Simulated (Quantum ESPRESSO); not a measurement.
# RbMnF3: parallel and opposed starts

A self-consistent run ends on one state, which hangs on the start. Several orders of RbMnF3 are started in Quantum ESPRESSO and their energies compared.

Method: LDA with U = 4 eV on Mn d (ortho-atomic projectors); plane waves with GBRV 1.5 LDA potentials, no spin-orbit coupling, in Quantum ESPRESSO 7.5.

## (1) Starting point

It takes space group Pm-3m (No. 221, cubic). The conventional cell has a = 4.232 Å, b = 4.232 Å, c = 4.232 Å, α = 90.00°, β = 90.00°, γ = 90.00°. Nearest to Rb lie 12 F at 2.99 Å. Nearest to Mn lie 6 F at 2.12 Å. F has 2 Mn at 2.12 Å and 4 Rb at 2.99 Å nearest. Farther neighbours and most contacts between anions are not listed.

The cell comes from Materials Project 2023-11-01, a database of computed structures, and need not be the stable phase.

## (2) Run 1 (ferro +)

The signs are those of the starting moments on the seeded atoms, the atoms that are given a moment.

Contents of pw.in:

```
&CONTROL
  calculation = 'scf'
  prefix = 'pwscf'
  outdir = './tmp'
  pseudo_dir = './pseudo'
  disk_io = 'nowf'
/
&SYSTEM
  ibrav = 0
  nat = 5
  ntyp = 3
  ecutwfc = 40
  ecutrho = 280
  nbnd = 34
  occupations = 'smearing'
  smearing = 'fd'
  degauss = 0.00367493
  nspin = 2
  starting_magnetization(1) = 0
  starting_magnetization(2) = 0.3
  starting_magnetization(3) = 0
/
&ELECTRONS
  conv_thr = 1d-08
  electron_maxstep = 150
  mixing_beta = 0.3
/
ATOMIC_SPECIES
Rb     85.4678 rb_lda_v1.uspp.F.UPF
Mn     54.9380 mn_lda_v1.5.uspp.F.UPF
F      18.9984 f_lda_v1.4.uspp.F.UPF
CELL_PARAMETERS angstrom
   4.2324721400    0.0000000000    0.0000000000
   0.0000000000    4.2324721400    0.0000000000
   0.0000000000    0.0000000000    4.2324721400
ATOMIC_POSITIONS crystal
Rb      0.0000000000    0.0000000000    0.0000000000
Mn      0.5000000000    0.5000000000    0.5000000000
F       0.5000000000    0.0000000000    0.5000000000
F       0.5000000000    0.5000000000    0.0000000000
F       0.0000000000    0.5000000000    0.5000000000
K_POINTS automatic
6 6 6 0 0 0
HUBBARD {ortho-atomic}
U Mn-3d 4.0000
```

Command:

```sh
$ OMP_NUM_THREADS=1 mpirun -n 4 pw.x -nk 4 -in pw.in > pw.out
```

Log:

```text
Program PWSCF v.7.5 starts

     Message from routine setup:
     using ibrav=0 with symmetry is DISCOURAGED, use correct ibrav instead

     K-points division:     npool     =       4
     Subspace diagonalization in iterative solution of the eigenvalue problem:

     G-vector sticks info
     --------------------
     sticks:   dense  smooth     PW     G-vecs:    dense   smooth      PW
     Sum        1433     805    241                40483    17461    2945

     Using Slab Decomposition

     bravais-lattice index     =            0
     lattice parameter (alat)  =       7.9982  a.u.
     unit-cell volume          =     511.6570 (a.u.)^3
     number of atoms/cell      =            5
     number of atomic types    =            3
     number of electrons       =        45.00
     number of Kohn-Sham states=           34
     kinetic-energy cutoff     =      40.0000  Ry
     charge density cutoff     =     280.0000  Ry
     scf convergence threshold =      1.0E-08
     mixing beta               =       0.3000
     number of iterations used =            8  plain     mixing
     Exchange-correlation=  SLA  PZ   NOGX NOGC
                           (   1   1   0   0   0   0   0)
     Hubbard projectors: ortho-atomic
     Hubbard parameters of DFT+U (Dudarev formulation) in eV:
     U(Mn-3d) =  4.0000

     Internal variables: lda_plus_u =T, lda_plus_u_kind = 0

     Internal variables: orbital_resolved =F, hub_pot_fix =F, apply_U = F

     celldm(1)=   7.998213  celldm(2)=   0.000000  celldm(3)=   0.000000
     celldm(4)=   0.000000  celldm(5)=   0.000000  celldm(6)=   0.000000

     crystal axes: (cart. coord. in units of alat)
               a(1) = (   1.000000   0.000000   0.000000 )
               a(2) = (   0.000000   1.000000   0.000000 )
               a(3) = (   0.000000   0.000000   1.000000 )

     reciprocal axes: (cart. coord. in units 2 pi/alat)
               b(1) = (  1.000000  0.000000  0.000000 )
               b(2) = (  0.000000  1.000000  0.000000 )
               b(3) = (  0.000000  0.000000  1.000000 )

     PseudoPot. # 1 for Rb read from file:
     rb_lda_v1.uspp.F.UPF
     Pseudo is Ultrasoft + core correction, Zval =  9.0
     Generated by new atomic code, or converted to UPF format
     Using radial grid of  881 points,  6 beta functions with:
                l(1) =   0
                l(2) =   0
                l(3) =   1
                l(4) =   1
                l(5) =   2
                l(6) =   2
     Q(r) pseudized with  8 coefficients,  rinner =    1.900   1.900   1.900
                                                       1.900   1.900

     PseudoPot. # 2 for Mn read from file:
     mn_lda_v1.5.uspp.F.UPF
     Pseudo is Ultrasoft + core correction, Zval = 15.0
     Generated by new atomic code, or converted to UPF format
     Using radial grid of  859 points,  6 beta functions with:
                l(1) =   0
                l(2) =   0
                l(3) =   1
                l(4) =   1
                l(5) =   2
                l(6) =   2
     Q(r) pseudized with  8 coefficients,  rinner =    0.950   0.950   0.950
                                                       0.950   0.950

     PseudoPot. # 3 for F  read from file:
     f_lda_v1.4.uspp.F.UPF
     Pseudo is Ultrasoft, Zval =  7.0
     Generated by new atomic code, or converted to UPF format
     Using radial grid of  799 points,  4 beta functions with:
                l(1) =   0
                l(2) =   0
                l(3) =   1
                l(4) =   1
     Q(r) pseudized with  8 coefficients,  rinner =    0.950   0.950   0.950

     atomic species   valence    mass     pseudopotential
     Rb                9.00    85.46780     Rb( 1.00)
     Mn               15.00    54.93800     Mn( 1.00)
     F                 7.00    18.99840     F ( 1.00)

     Starting magnetic structure
     atomic species   magnetization
     Rb              0.000
     Mn              0.300
     F               0.000

     48 Sym. Ops., with inversion, found

   Cartesian axes

     site n.     atom                  positions (alat units)
         1        Rb     tau(   1) = (   0.0000000   0.0000000   0.0000000  )
         2        Mn     tau(   2) = (   0.5000000   0.5000000   0.5000000  )
         3        F      tau(   3) = (   0.5000000   0.0000000   0.5000000  )
         4        F      tau(   4) = (   0.5000000   0.5000000   0.0000000  )
         5        F      tau(   5) = (   0.0000000   0.5000000   0.5000000  )

     number of k points=    20  Fermi-Dirac smearing, width (Ry)=  0.0037
                       cart. coord. in units 2pi/alat
        k(    1) = (   0.0000000   0.0000000   0.0000000), wk =   0.0046296
        k(    2) = (   0.0000000   0.0000000   0.1666667), wk =   0.0277778
        k(    3) = (   0.0000000   0.0000000   0.3333333), wk =   0.0277778
        k(    4) = (   0.0000000   0.0000000  -0.5000000), wk =   0.0138889
        k(    5) = (   0.0000000   0.1666667   0.1666667), wk =   0.0555556
        [... 15 further k-points ...]

     Dense  grid:    40483 G-vectors     FFT dimensions: (  45,  45,  45)

     Smooth grid:    17461 G-vectors     FFT dimensions: (  36,  36,  36)

     Check: negative core charge=   -0.000024
     Generating pointlists ...
     new r_m :   0.2917 (alat units)  2.3329 (a.u.) for type    1
     new r_m :   0.2063 (alat units)  1.6496 (a.u.) for type    2
     new r_m :   0.2063 (alat units)  1.6496 (a.u.) for type    3

     Initial potential from superposition of free atoms

     starting charge      43.9956, renormalised to      45.0000

     negative rho (up, down):  3.348E-02 3.350E-02

     STARTING HUBBARD OCCUPATIONS:

     =================== HUBBARD OCCUPATIONS ===================
     ------------------------ ATOM    2 ------------------------
     Tr[ns(  2)] (up, down, total) =   5.00000  0.00000  5.00000
     Atomic magnetic moment for atom   2 =   5.00000
     [... lines left out ...]
     Number of occupied Hubbard levels =    5.0000

     Atomic wfc used for Hubbard projectors are orthogonalized

     Starting wfcs are   35 randomized atomic wfcs

     Self-consistent Calculation

     iteration #  1     ecut=    40.00 Ry     beta= 0.30
     Davidson diagonalization with overlap
     ethr =  1.00E-02,  avg # of iterations =  3.7

     =================== HUBBARD OCCUPATIONS ===================
     ------------------------ ATOM    2 ------------------------
     Tr[ns(  2)] (up, down, total) =   4.94636  0.14097  5.08733
     Atomic magnetic moment for atom   2 =   4.80539
     [... lines left out ...]
     Number of occupied Hubbard levels =    5.0873

     Threshold (ethr) on eigenvalues was too large:
     Diagonalizing with lowered threshold

     Davidson diagonalization with overlap
     ethr =  8.05E-04,  avg # of iterations =  1.5

     negative rho (up, down):  3.303E-02 3.304E-02

     total energy              =    -410.46391981 Ry
     estimated scf accuracy    <       0.36752488 Ry

     total magnetization       =     5.00 Bohr mag/cell
     absolute magnetization    =     5.00 Bohr mag/cell

     iteration #  2     ecut=    40.00 Ry     beta= 0.30
     Davidson diagonalization with overlap
     ethr =  8.17E-04,  avg # of iterations =  2.1

     negative rho (up, down):  3.288E-02 3.289E-02

     total energy              =    -410.50565947 Ry
     estimated scf accuracy    <       0.04589805 Ry

     total magnetization       =     5.00 Bohr mag/cell
     absolute magnetization    =     5.00 Bohr mag/cell

     iteration #  3     ecut=    40.00 Ry     beta= 0.30
     Davidson diagonalization with overlap
     ethr =  1.02E-04,  avg # of iterations =  2.2

     negative rho (up, down):  3.288E-02 3.289E-02

     total energy              =    -410.50872377 Ry
     estimated scf accuracy    <       0.01461733 Ry

     total magnetization       =     5.00 Bohr mag/cell
     absolute magnetization    =     5.00 Bohr mag/cell

     [... further iterations left out ...]

     iteration #  7     ecut=    40.00 Ry     beta= 0.30
     Davidson diagonalization with overlap
     ethr =  1.32E-08,  avg # of iterations =  2.0

     negative rho (up, down):  3.292E-02 3.292E-02

     total energy              =    -410.50985222 Ry
     estimated scf accuracy    <       0.00000151 Ry

     total magnetization       =     5.00 Bohr mag/cell
     absolute magnetization    =     5.00 Bohr mag/cell

     iteration #  8     ecut=    40.00 Ry     beta= 0.30
     Davidson diagonalization with overlap
     ethr =  3.36E-09,  avg # of iterations =  2.0

     negative rho (up, down):  3.291E-02 3.292E-02

     total energy              =    -410.50985244 Ry
     estimated scf accuracy    <       0.00000019 Ry

     total magnetization       =     5.00 Bohr mag/cell
     absolute magnetization    =     5.00 Bohr mag/cell

     iteration #  9     ecut=    40.00 Ry     beta= 0.30
     Davidson diagonalization with overlap
     ethr =  4.33E-10,  avg # of iterations =  2.5

     negative rho (up, down):  3.291E-02 3.291E-02

     total energy              =    -410.50985248 Ry
     estimated scf accuracy    <       0.00000030 Ry

     total magnetization       =     5.00 Bohr mag/cell
     absolute magnetization    =     5.00 Bohr mag/cell

     iteration # 10     ecut=    40.00 Ry     beta= 0.30
     Davidson diagonalization with overlap
     ethr =  4.33E-10,  avg # of iterations =  2.2

     negative rho (up, down):  3.291E-02 3.291E-02

     Magnetic moment per site  (integrated on atomic sphere of radius R)
     atom   1 (R=0.292)  charge=  7.3287  magn= -0.0001
     atom   2 (R=0.206)  charge= 12.3549  magn=  4.2280
     atom   3 (R=0.206)  charge=  6.6909  magn=  0.0576
     atom   4 (R=0.206)  charge=  6.6909  magn=  0.0576
     atom   5 (R=0.206)  charge=  6.6909  magn=  0.0576

     End of self-consistent calculation

     =================== HUBBARD OCCUPATIONS ===================
     ------------------------ ATOM    2 ------------------------
     Tr[ns(  2)] (up, down, total) =   4.98217  0.21576  5.19794
     Atomic magnetic moment for atom   2 =   4.76641
     [... lines left out ...]
     Number of occupied Hubbard levels =    5.1979

     [... lines left out ...]
     the Fermi energy is     7.4676 ev

!    total energy              =    -410.50985253 Ry
     estimated scf accuracy    <          5.9E-09 Ry
     smearing contrib. (-TS)   =      -0.00000000 Ry
     internal energy E=F+TS    =    -410.50985253 Ry

     The total energy is F=E-TS. E is the sum of the following terms:
     one-electron contribution =    -240.38322423 Ry
     hartree contribution      =     141.17077414 Ry
     xc contribution           =     -67.06162503 Ry
     ewald contribution        =    -244.26834454 Ry
     Hubbard energy            =       0.03256712 Ry

     total magnetization       =     5.00 Bohr mag/cell
     absolute magnetization    =     5.00 Bohr mag/cell

     convergence has been achieved in  10 iterations

=------------------------------------------------------------------------------=
   JOB DONE.
=------------------------------------------------------------------------------=
```

Elapsed: 13 s, on 4 MPI ranks of Arm Neoverse V2, shared host; peak memory 0.47 GiB; 52 s of CPU time.

Spin moment in the atom's sphere by atom:

```csv
atom,spin moment in the atom's sphere (μB)
Rb1,0.00
Mn2,4.23
F3,0.06
F4,0.06
F5,0.06
```

This step gave:

```yaml
smearing_term_ts: 3.80e-13 eV
magnetization: 5 μB
absolute_magnetization: 5.004 μB
final_state: ferromagnetic
```

(Part 1 of 3 ends here.)

[Logs and program files are shortened in this print: banners, set-up blocks, solver, clock and traceback lines can be left out without a mark of their own.]

[Logs are printed without paths, hosts, clocks, repeated set-up lines and the standing remarks that a program may print on its own settings, such as how far it seeks lower states.]

[Hosts, paths, dates, database ids (printed as entryN), source tags and the programs' standing remarks are cut or masked in the printed files.]

[Where a cell is said to come from a database of computed structures, the database is the Materials Project.]
